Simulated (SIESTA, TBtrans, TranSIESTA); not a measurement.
# Transport through Ir(111) with the stacking steps -

Aim: how much does the transmission of Ir(111) with the stacking steps - hang on the level of theory, and what does each level cost? The current runs along the third cell vector; the first and last atoms are layers of the leads.

Method: PBE, numerical atomic orbitals (DZP), PseudoDojo norm-conserving files converted to PSML; other levels are named step by step, in the first sound run; inputs show where later runs differ, in SIESTA 5.4.2, TranSIESTA 5.4.2 and TBtrans 5.4.2.

## Step 1: The starting structure

The cell holds 14 atoms: 14 Ir. Its edges and angles: a = 2.737 Å, b = 2.737 Å, c = 31.281 Å, α = 90.0°, β = 90.0°, γ = 60.0°. Regions: left electrode layer, 3 atoms (3 Ir); scattering region, 8 atoms (8 Ir); right electrode layer, 3 atoms (3 Ir). The structure's axis is c.

Coordinates:

```
Ir
1.0
     2.73650    0.00000    0.00000
     1.36825    2.36988    0.00000
     0.00000    0.00000   31.28084
Ir
14
Direct
  0.00000 0.00000 0.03571
  0.33333 0.33333 0.10714
  0.66667 0.66667 0.17857
  0.00000 0.00000 0.25000
  0.33333 0.33333 0.32143
  0.66667 0.66667 0.39286
  0.33333 0.33333 0.46429
  0.66667 0.66667 0.53571
  0.00000 0.00000 0.60714
  0.33333 0.33333 0.67857
  0.66667 0.66667 0.75000
  0.00000 0.00000 0.82143
  0.33333 0.33333 0.89286
  0.66667 0.66667 0.96429
```

## Step 2: Bulk run of the lead

The half-infinite leads enter through self-energies, which come from the Hamiltonian of one bulk principal layer. This run also gives the lead's Fermi level, to which the junction is matched.

File ELEC.fdf:

```
SystemLabel ELEC
NumberOfAtoms 3
NumberOfSpecies 1
%block ChemicalSpeciesLabel
  1 77 Ir
%endblock ChemicalSpeciesLabel
LatticeConstant 1.0 Ang
%block LatticeVectors
  2.736503 0.000000 0.000000
  1.368252 2.369881 0.000000
  0.000000 0.000000 6.703037
%endblock LatticeVectors
AtomicCoordinatesFormat Ang
%block AtomicCoordinatesAndAtomicSpecies
  0.000000 0.000000 1.117173 1
  1.368252 0.789960 3.351518 1
  2.736503 1.579921 5.585864 1
%endblock AtomicCoordinatesAndAtomicSpecies
XC.Functional GGA
XC.Authors PBE
PAO.BasisSize DZP
PAO.EnergyShift 0.01 Ry
PAO.SplitNorm 0.15
Mesh.Cutoff 300 Ry
ElectronicTemperature 300 K
Spin non-polarized
MaxSCFIterations 200
SCF.MustConverge true
SCF.DM.Tolerance 0.0001
SCF.H.Tolerance 0.001 eV
SCF.Mixer.Method Pulay
SCF.Mixer.Weight 0.05
SCF.Mixer.History 10
WriteMullikenPop 1
%block kgrid.MonkhorstPack
  10 0 0 0.0
  0 10 0 0.0
  0 0 14 0.0
%endblock kgrid.MonkhorstPack
Diag.ParallelOverK true
TS.HS.Save true
TS.DE.Save true
```

The run is started by

```
> OMP_NUM_THREADS=1 mpirun -n 4 siesta ELEC.fdf > dzp.lead.out
```

Output:

```text
[set-up: chosen lines alone; mixer, timer, moment and ruler lines and repeats of a warning are left out throughout]
                           *  WELCOME TO SIESTA  *
reinit: Reading from file ELEC.fdf
reinit: System Label: ELEC
Semicore shell(s) with  8 electrons included in the valence for Ir
%block PAO.Basis                 # Define Basis set
# WARNING: This information might be incomplete!
Ir                    5                    # Species label, number of l-shells
 n=5   0   1                         # n, l, Nzeta
   2.552
   1.000
 n=6   0   2                         # n, l, Nzeta
   5.960      4.325
   1.000      1.000
 n=5   1   1                         # n, l, Nzeta
   3.009
   1.000
 n=6   1   1                         # n, l, Nzeta
   5.960
   1.000
 n=5   2   2                         # n, l, Nzeta
   4.830      3.273
   1.000      1.000
%endblock PAO.Basis
siesta: System type = bulk
initatomlists: Number of atoms, orbitals, and projectors:      3    57    96
redata: Spin configuration                          = none
redata: Mesh Cutoff                                 =   300.0000 Ry
redata: Max. number of SCF Iter                     =      200
Total number of electrons:    51.000000
siesta: k-grid: Number of k-points = 760
Attempting to read DM from file... Failed...
InitMesh: MESH = 30 x 30 x 72 = 64800
InitMesh: Mesh cutoff (required, used) =   300.000   318.877 Ry
[...]
iscf     Eharris(eV)        E_KS(eV)     FreeEng(eV)     dDmax    Ef(eV) dHmax(eV)
   scf:    1    -9450.890556    -9392.293867    -9392.298752  1.847895  0.755101  8.622790
   scf:    2    -9394.086833    -9393.201112    -9393.206111  0.062303  0.562540  7.822397
   scf:    3    -9399.392249    -9397.331845    -9397.338547  0.584366 -1.341195  0.091643
   scf:    4    -9397.335403    -9397.334639    -9397.341278  0.014755 -1.286039  0.225988
   scf:    5    -9397.340208    -9397.337570    -9397.344208  0.020800 -1.313720  0.012367
   scf:    6    -9397.337230    -9397.337438    -9397.344041  0.002280 -1.304071  0.050246
   scf:    7    -9397.337673    -9397.337591    -9397.344213  0.003571 -1.316808  0.007224
   scf:    8    -9397.337596    -9397.337593    -9397.344212  0.000196 -1.317236  0.006413
   scf:    9    -9397.337593    -9397.337593    -9397.344214  0.000697 -1.319376  0.000790
mix: Pulay -- inversion failed, > SVD [rank/size] 4 / 8
   scf:   10    -9397.337593    -9397.337593    -9397.344214  0.000107 -1.318980  0.002190
   scf:   11    -9397.337593    -9397.337593    -9397.344214  0.000058 -1.319153  0.001757
   scf:   12    -9397.337593    -9397.337593    -9397.344214  0.000137 -1.319542  0.000893
   scf:   13    -9397.337592    -9397.337593    -9397.344214  0.000099 -1.319856  0.000010
SCF Convergence by DM+H criterion
max |DM_out - DM_in|         :     0.0000986492
max |H_out - H_in|      (eV) :     0.0000102169
SCF cycle converged after 13 iterations
[...]
siesta: E_KS(eV) =            -9397.3376
[...]
Max    0.000011    constrained
[...]
siesta: Final energy (eV):
siesta:  Band Struct. =   -1629.778564
siesta:       Kinetic =    2622.055575
siesta:       Hartree =    1211.945550
siesta:         Edftu =       0.000000
siesta:       Eso     =       0.000000
siesta:    Ext. field =       0.000000
siesta:         Exch. =   -1671.471693
siesta:         Corr. =    -111.625447
siesta:     Bulk bias =       0.000000
siesta:   Exch.-corr. =   -1783.097141
siesta:  Ion-electron =   -5404.592903
siesta:       Ion-ion =   -6043.648674
siesta:       Ekinion =       0.000000
siesta: D3 dispersion =       0.000000
siesta:         Total =   -9397.337593
siesta:         Fermi =      -1.319856
[...]
WARNING: BASIS_ENTHALPY and BASIS_HARRIS_ENTHALPY files are deprecated. They will be removed in future releases.
[...]
Mulliken Atomic Populations:
Atom #   charge [q] valence [e]  Species
     1     0.000000   17.000000  Ir
     2    -0.000000   17.000000  Ir
     3     0.000000   17.000000  Ir
--------------------
 Total    -0.000000
[...]
Job completed
Job completed
```

Elapsed: 12 s, on 4 MPI ranks of Arm Neoverse V2, shared host; peak memory 0.66 GiB.

Numbers from this step:

```yaml
free_energy: -9397.3442 eV
fermi_energy: -1.320 eV
orbitals: 57
largest_coupling_past_the_next_principal_layer: 0 eV
```

SIESTA lists orbital radii in bohr. The longest on the lead's atoms, 5.96 bohr, is 3.15 Å, so two such orbitals overlap up to 6.31 Å; the nearest atoms of layers two apart are 9.08 Å apart. The projectors of the pseudopotentials let the Hamiltonian reach a little farther than the overlap.

A principal layer may touch only the next one. The stored Hamiltonian has no element past the next layer.

## Step 3: The junction at zero bias, case PBE, DZP

This step: PBE, numerical atomic orbitals (DZP), PseudoDojo norm-conserving files converted to PSML; open system by non-equilibrium Green functions (TranSIESTA 5.4.2).

The scattering region is made self-consistent with the leads attached; the density comes from a contour in the complex plane, and the charge is free to flow in or out.

File DEV.fdf:

```
SystemLabel DEV
NumberOfAtoms 14
NumberOfSpecies 1
%block ChemicalSpeciesLabel
  1 77 Ir
%endblock ChemicalSpeciesLabel
LatticeConstant 1.0 Ang
%block LatticeVectors
  2.736503 0.000000 0.000000
  1.368252 2.369881 0.000000
  0.000000 0.000000 31.280838
%endblock LatticeVectors
AtomicCoordinatesFormat Ang
%block AtomicCoordinatesAndAtomicSpecies
  0.000000 0.000000 1.117173 1
  1.368252 0.789960 3.351518 1
  2.736503 1.579921 5.585864 1
  0.000000 0.000000 7.820209 1
  1.368252 0.789960 10.054555 1
  2.736503 1.579921 12.288900 1
  1.368252 0.789960 14.523246 1
  2.736503 1.579921 16.757592 1
  0.000000 0.000000 18.991937 1
  1.368252 0.789960 21.226283 1
  2.736503 1.579921 23.460628 1
  0.000000 0.000000 25.694974 1
  1.368252 0.789960 27.929319 1
  2.736503 1.579921 30.163665 1
%endblock AtomicCoordinatesAndAtomicSpecies
XC.Functional GGA
XC.Authors PBE
PAO.BasisSize DZP
PAO.EnergyShift 0.01 Ry
PAO.SplitNorm 0.15
Mesh.Cutoff 300 Ry
ElectronicTemperature 300 K
Spin non-polarized
MaxSCFIterations 200
SCF.MustConverge true
SCF.DM.Tolerance 0.002
SCF.H.Tolerance 0.03 eV
TS.SCF.DM.Tolerance 0.0001
TS.SCF.H.Tolerance 2.205e-04 Ry
SCF.Mixer.Method Pulay
SCF.Mixer.Weight 0.05
SCF.Mixer.History 10
WriteMullikenPop 1
%block kgrid.MonkhorstPack
  10 0 0 0.0
  0 10 0 0.0
  0 0 2 0.0
%endblock kgrid.MonkhorstPack
%block TS.Elecs
  Left
  Right
%endblock TS.Elecs
%block TS.Elec.Left
  HS ELEC.TSHS
  DM-init bulk
  chemical-potential Left
  semi-inf-direction -A3
  electrode-position 1
  bulk true
  Eta 0.0001 eV
  Out-of-core true
  tbt.Out-of-core false
%endblock TS.Elec.Left
%block TS.Elec.Right
  HS ELEC.TSHS
  DM-init bulk
  chemical-potential Right
  semi-inf-direction +A3
  electrode-position end -1
  bulk true
  Eta 0.0001 eV
  Out-of-core true
  tbt.Out-of-core false
%endblock TS.Elec.Right
%block TS.ChemPots
  Left
  Right
%endblock TS.ChemPots
%block TS.ChemPot.Left
  mu V/2
  contour.eq
    begin
      C-Left
      T-Left
    end
%endblock TS.ChemPot.Left
%block TS.Contour.C-Left
  part circle
  from -120.0 eV + V/2 to -10 kT + V/2
  points 40
  method g-legendre
%endblock TS.Contour.C-Left
%block TS.Contour.T-Left
  part tail
  from prev to inf
  points 10
  method g-fermi
%endblock TS.Contour.T-Left
%block TS.ChemPot.Right
  mu -V/2
  contour.eq
    begin
      C-Right
      T-Right
    end
%endblock TS.ChemPot.Right
%block TS.Contour.C-Right
  part circle
  from -120.0 eV - V/2 to -10 kT - V/2
  points 40
  method g-legendre
%endblock TS.Contour.C-Right
%block TS.Contour.T-Right
  part tail
  from prev to inf
  points 10
  method g-fermi
%endblock TS.Contour.T-Right
TS.Elecs.Neglect.Principal true
TS.Contours.Eq.Pole 2.5 eV
%block TS.Contours.nEq
  neq
%endblock TS.Contours.nEq
%block TS.Contour.nEq.neq
  part line
  from -|V|/2 - 5 kT to |V|/2 + 5 kT
  delta 0.02 eV
  method mid-rule
%endblock TS.Contour.nEq.neq
Diag.ParallelOverK true
SaveElectrostaticPotential true
DM.UseSaveDM true
SolutionMethod transiesta
TS.Voltage 0 eV
TS.SCF.dQ.Converge false
TS.Contours.nEq.Eta 0.005 eV
```

The run is started by

```
> OMP_NUM_THREADS=1 mpirun -n 4 siesta DEV.fdf > dzp.scf0.out
```

Output:

```text
[set-up: chosen lines alone; mixer, timer, moment and ruler lines and repeats of a warning are left out throughout]
                           *  WELCOME TO SIESTA  *
reinit: Reading from file DEV.fdf
reinit: System Label: DEV
Semicore shell(s) with  8 electrons included in the valence for Ir
# WARNING: This information might be incomplete!
siesta: System type = bulk
initatomlists: Number of atoms, orbitals, and projectors:     14   266   448
redata: Spin configuration                          = none
redata: Mesh Cutoff                                 =   300.0000 Ry
redata: Max. number of SCF Iter                     =      200
Total number of electrons:   238.000000
siesta: k-grid: Number of k-points = 116
Electrode: Left has very few k-points in the semi-infinite direction, at least 20 is recommended.
ts: Voltage                                         =    0.0000 Volts
ts: Electronic temperature                          =  300.000000 K
ts: Solution method                                 =    BTD
ts:           >> Electrodes <<
ts: >> Left
ts:   Semi-infinite direction for electrode         = negative wrt. E3
ts:   Chemical shift                                =    0.000000 eV
ts:   Electronic temperature                        =  300.000000 K
ts:   Bulk H, S in electrode region                 =    T
ts: >> Right
ts:   Semi-infinite direction for electrode         = positive wrt. E3
ts:   Chemical shift                                =    0.000000 eV
ts:   Electronic temperature                        =  300.000000 K
ts:   Bulk H, S in electrode region                 =    T
ts:            >> Residual contour <<
ts:    Number of poles                              =   16
ts:          >> Equilibrium contour <<
 Left principal cell is perfect!
 Right principal cell is perfect!
Attempting to read DM, EDM from TSDE file... Failed...
Attempting to read DM from file... Failed...
transiesta: Initialization run using siesta
InitMesh: MESH = 30 x 30 x 360 = 324000
InitMesh: Mesh cutoff (required, used) =   300.000   366.058 Ry
[...]
iscf     Eharris(eV)        E_KS(eV)     FreeEng(eV)     dDmax    Ef(eV) dHmax(eV)
   scf:    1   -44101.234505   -43829.678513   -43829.702499  1.848943  0.777109 26.904822
   scf:    2   -43479.546595   -43721.318427   -43721.346929  0.167338  0.104778184.832409
   scf:    3   -43708.626638   -43819.819585   -43819.846540  0.228653  0.571689 78.770870
   scf:    4   -43821.056704   -43820.461329   -43820.488337  0.010980  0.596739 76.096347
   scf:    5   -43857.313763   -43843.771136   -43843.800548  0.460412 -1.814202 55.099885
   scf:    6   -43857.134009   -43853.092920   -43853.122580  0.144494 -2.568894 14.273651
   scf:    7   -43853.761616   -43853.507546   -43853.537077  0.006655 -2.541622 12.184760
   scf:    8   -43854.076973   -43854.123802   -43854.152358  0.016615 -2.539714  0.839536
   scf:    9   -43853.407097   -43853.876117   -43853.904007  0.009134 -2.545371  7.836649
   scf:   10   -43854.204081   -43854.108139   -43854.136554  0.005984 -2.540644  1.586637
   scf:   11   -43848.692665   -43852.210425   -43852.237158  0.020822 -2.568248 24.083239
   scf:   12   -43852.069923   -43853.900175   -43853.929374  0.031180 -2.555561  8.589232
   scf:   13   -43854.110320   -43854.016082   -43854.045184  0.002949 -2.562299  5.946441
   scf:   14   -43854.137536   -43854.141908   -43854.170621  0.006498 -2.564559  0.149026
   scf:   15   -43854.141668   -43854.141913   -43854.170643  0.000369 -2.564919  0.140751
   scf:   16   -43854.141772   -43854.141942   -43854.170657  0.000247 -2.566265  0.113761
   scf:   17   -43854.138535   -43854.140963   -43854.169715  0.000388 -2.564777  0.553656
   scf:   18   -43854.142068   -43854.141988   -43854.170706  0.000458 -2.567588  0.018198
SCF Convergence by DM+H criterion
max |DM_out - DM_in|         :     0.0004584337
max |H_out - H_in|      (eV) :     0.0181983779
SCF cycle converged after 18 iterations
[...]
*  WELCOME TO TRANSIESTA  *
[...]
transiesta: Initializing bulk DM in electrodes.
[...]
transiesta: Charge distribution, target =    238.00000
Total charge                  [Q]  :    237.99855
Device                        [D]  :    135.50604
Left                          [E1] :    50.50633
Left                 / device [C1] :     0.49248
Right                         [E2] :    50.50633
Right                / device [C2] :     0.49370
Other                         [O]  :      0.49367
Excess charge                [dQ]  : -1.44826E-03
ts-q:         D        E1        C1        E2        C2         dQ
ts-q:   135.577    50.506     0.502    50.506     0.515  0.100E+00
[...]
iscf     Eharris(eV)        E_KS(eV)     FreeEng(eV)     dDmax    Ef(eV) dHmax(eV)
ts-scf:    1   -50043.019142   -50042.530480   -50042.530480  0.012604 -2.567588  3.396163
ts-q:   134.565    50.506     0.446    50.506     0.366 -0.112E+01
ts-scf:    2   -49979.250217   -50030.616818   -50030.616818  0.089124 -2.567588 47.614196
ts-q:   135.512    50.506     0.497    50.506     0.484 -0.142E-02
ts-scf:    3   -50046.443938   -50041.751616   -50041.751616  0.070414 -2.567588  2.531173
ts-q:   135.498    50.506     0.490    50.506     0.494 -0.108E-01
ts-scf:    4   -50041.872649   -50041.853137   -50041.853137  0.006349 -2.567588  0.849638
ts-q:   135.500    50.506     0.496    50.506     0.498 -0.463E-03
ts-scf:    5   -50042.216907   -50042.032795   -50042.032795  0.003427 -2.567588  0.556495
ts-q:   135.504    50.506     0.495    50.506     0.497  0.176E-02
ts-scf:    6   -50041.973499   -50042.002278   -50042.002278  0.000871 -2.567588  0.059599
ts-q:   135.505    50.506     0.495    50.506     0.496  0.236E-02
ts-scf:    7   -50041.986261   -50041.993926   -50041.993926  0.000562 -2.567588  0.027033
ts-q:   135.506    50.506     0.494    50.506     0.495  0.180E-02
ts-scf:    8   -50041.950458   -50041.972550   -50041.972550  0.000427 -2.567588  0.045286
ts-q:   135.505    50.506     0.494    50.506     0.495  0.784E-03
ts-scf:    9   -50041.964387   -50041.969121   -50041.969121  0.000121 -2.567588  0.018647
ts-q:   135.506    50.506     0.494    50.506     0.495  0.133E-02
ts-scf:   10   -50041.971157   -50041.969800   -50041.969800  0.000163 -2.567588  0.034458
ts-q:   135.503    50.506     0.494    50.506     0.495 -0.144E-02
ts-scf:   11   -50042.008650   -50041.991169   -50041.991169  0.000536 -2.567588  0.185516
ts-q:   135.506    50.506     0.494    50.506     0.495  0.940E-03
ts-scf:   12   -50041.987860   -50041.988064   -50041.988064  0.000187 -2.567588  0.004347
ts-q:   135.505    50.506     0.494    50.506     0.495  0.897E-03
ts-scf:   13   -50041.988878   -50041.988498   -50041.988498  0.000018 -2.567588  0.003119
ts-q:   135.505    50.506     0.494    50.506     0.495  0.925E-03
ts-scf:   14   -50041.989540   -50041.989001   -50041.989001  0.000039 -2.567588  0.001636
SCF Convergence by DM+H criterion
max |DM_out - DM_in|         :     0.0000387669
max |H_out - H_in|      (eV) :     0.0016357374
     Q(TS) - Q(dev)          :     0.0009251132
SCF cycle converged after 14 iterations
[...]
siesta: E_KS(eV) =           -43854.1714
[...]
Max    0.286243    constrained
[...]
Max    0.285180    constrained
[...]
transiesta: Charge distribution, target =    238.00000
Total charge                  [Q]  :    238.00093
Device                        [D]  :    135.50548
Left                          [E1] :    50.50633
Left                 / device [C1] :     0.49423
Right                         [E2] :    50.50633
Right                / device [C2] :     0.49488
Other                         [O]  :      0.49367
Excess charge                [dQ]  :  9.25113E-04
[...]
siesta: Final energy (eV):
siesta:  Band Struct. =   -7906.696471
siesta:       Kinetic =   12236.720930
siesta:       Hartree =    5354.829844
siesta:         Edftu =       0.000000
siesta:       Eso     =       0.000000
siesta:    Ext. field =       0.000000
siesta:         Exch. =   -7800.241709
siesta:         Corr. =    -520.924117
siesta:     Bulk bias =       0.000000
siesta:   Exch.-corr. =   -8321.165826
siesta:  Ion-electron =  -24921.058221
siesta:       Ion-ion =  -28203.498174
siesta:       Ekinion =       0.000000
siesta: D3 dispersion =       0.000000
siesta:         Total =  -43854.171446
ts:         E-dN  =       0.000000
ts:     Band Stru =   -4517.496663
ts:       Kinetic =    7003.343889
ts:      Ion-elec =  -25875.498735
ts:         Total =  -50041.989001
siesta:         Fermi =      -2.567588
siesta: Atomic forces (eV/Ang):
siesta:      1    0.000000   -0.000000   -0.005175
siesta:      2   -0.000002    0.000002    0.012658
siesta:      3   -0.000001   -0.000003    0.252412
siesta:      4   -0.000001   -0.000001    0.058829
siesta:      5    0.000001    0.000004   -0.109720
siesta:      6   -0.000030   -0.000022   -0.268339
siesta:      7    0.000030    0.000021    0.285180
siesta:      8   -0.000001   -0.000003    0.088244
siesta:      9    0.000002    0.000001   -0.105045
siesta:     10   -0.000001    0.000002    0.022229
siesta:     11    0.000000   -0.000003    0.057713
siesta:     12    0.000004    0.000002   -0.286243
siesta:     13   -0.000002    0.000002   -0.007856
siesta:     14    0.000002   -0.000001    0.005271
siesta: ----------------------------------------
siesta:    Tot    0.000001    0.000000    0.000159
[...]
WARNING: BASIS_ENTHALPY and BASIS_HARRIS_ENTHALPY files are deprecated. They will be removed in future releases.
[...]
Mulliken Atomic Populations:
Atom #   charge [q] valence [e]  Species
     1     0.000000   17.000000  Ir
     2    -0.000013   17.000013  Ir
     3    -0.000268   17.000268  Ir
     4    -0.000056   17.000056  Ir
     5     0.008693   16.991307  Ir
     6    -0.008838   17.008838  Ir
     7    -0.008620   17.008620  Ir
     8     0.008756   16.991244  Ir
     9     0.000364   16.999636  Ir
    10    -0.000886   17.000886  Ir
    11     0.000550   16.999450  Ir
    12    -0.000607   17.000607  Ir
    13     0.000001   16.999999  Ir
    14     0.000000   17.000000  Ir
--------------------
 Total    -0.000925
[...]
Job completed
Job completed
```

The job ended after 1.7 min (4 MPI ranks; peak memory 0.94 GiB).

Numbers from this step:

| Item | Value |
| --- | --- |
| orbitals | 266 |
| excess charge of the open region | 9.25e-4 e |

The open region is not held to a fixed charge; it ends 9.3e-4 electron over neutrality, which is small.

[end of part 1 of 4]

[Logs are printed without paths, hosts, clocks, repeated set-up lines and the standing remarks that a program may print on its own settings, such as how far it seeks lower states.]

[Hosts, paths, dates, database ids (printed as entryN), source tags and the programs' standing remarks are cut or masked in the printed files.]

[The hand estimate by Mott's formula is printed only where it lies within 25 % of the full integral.]
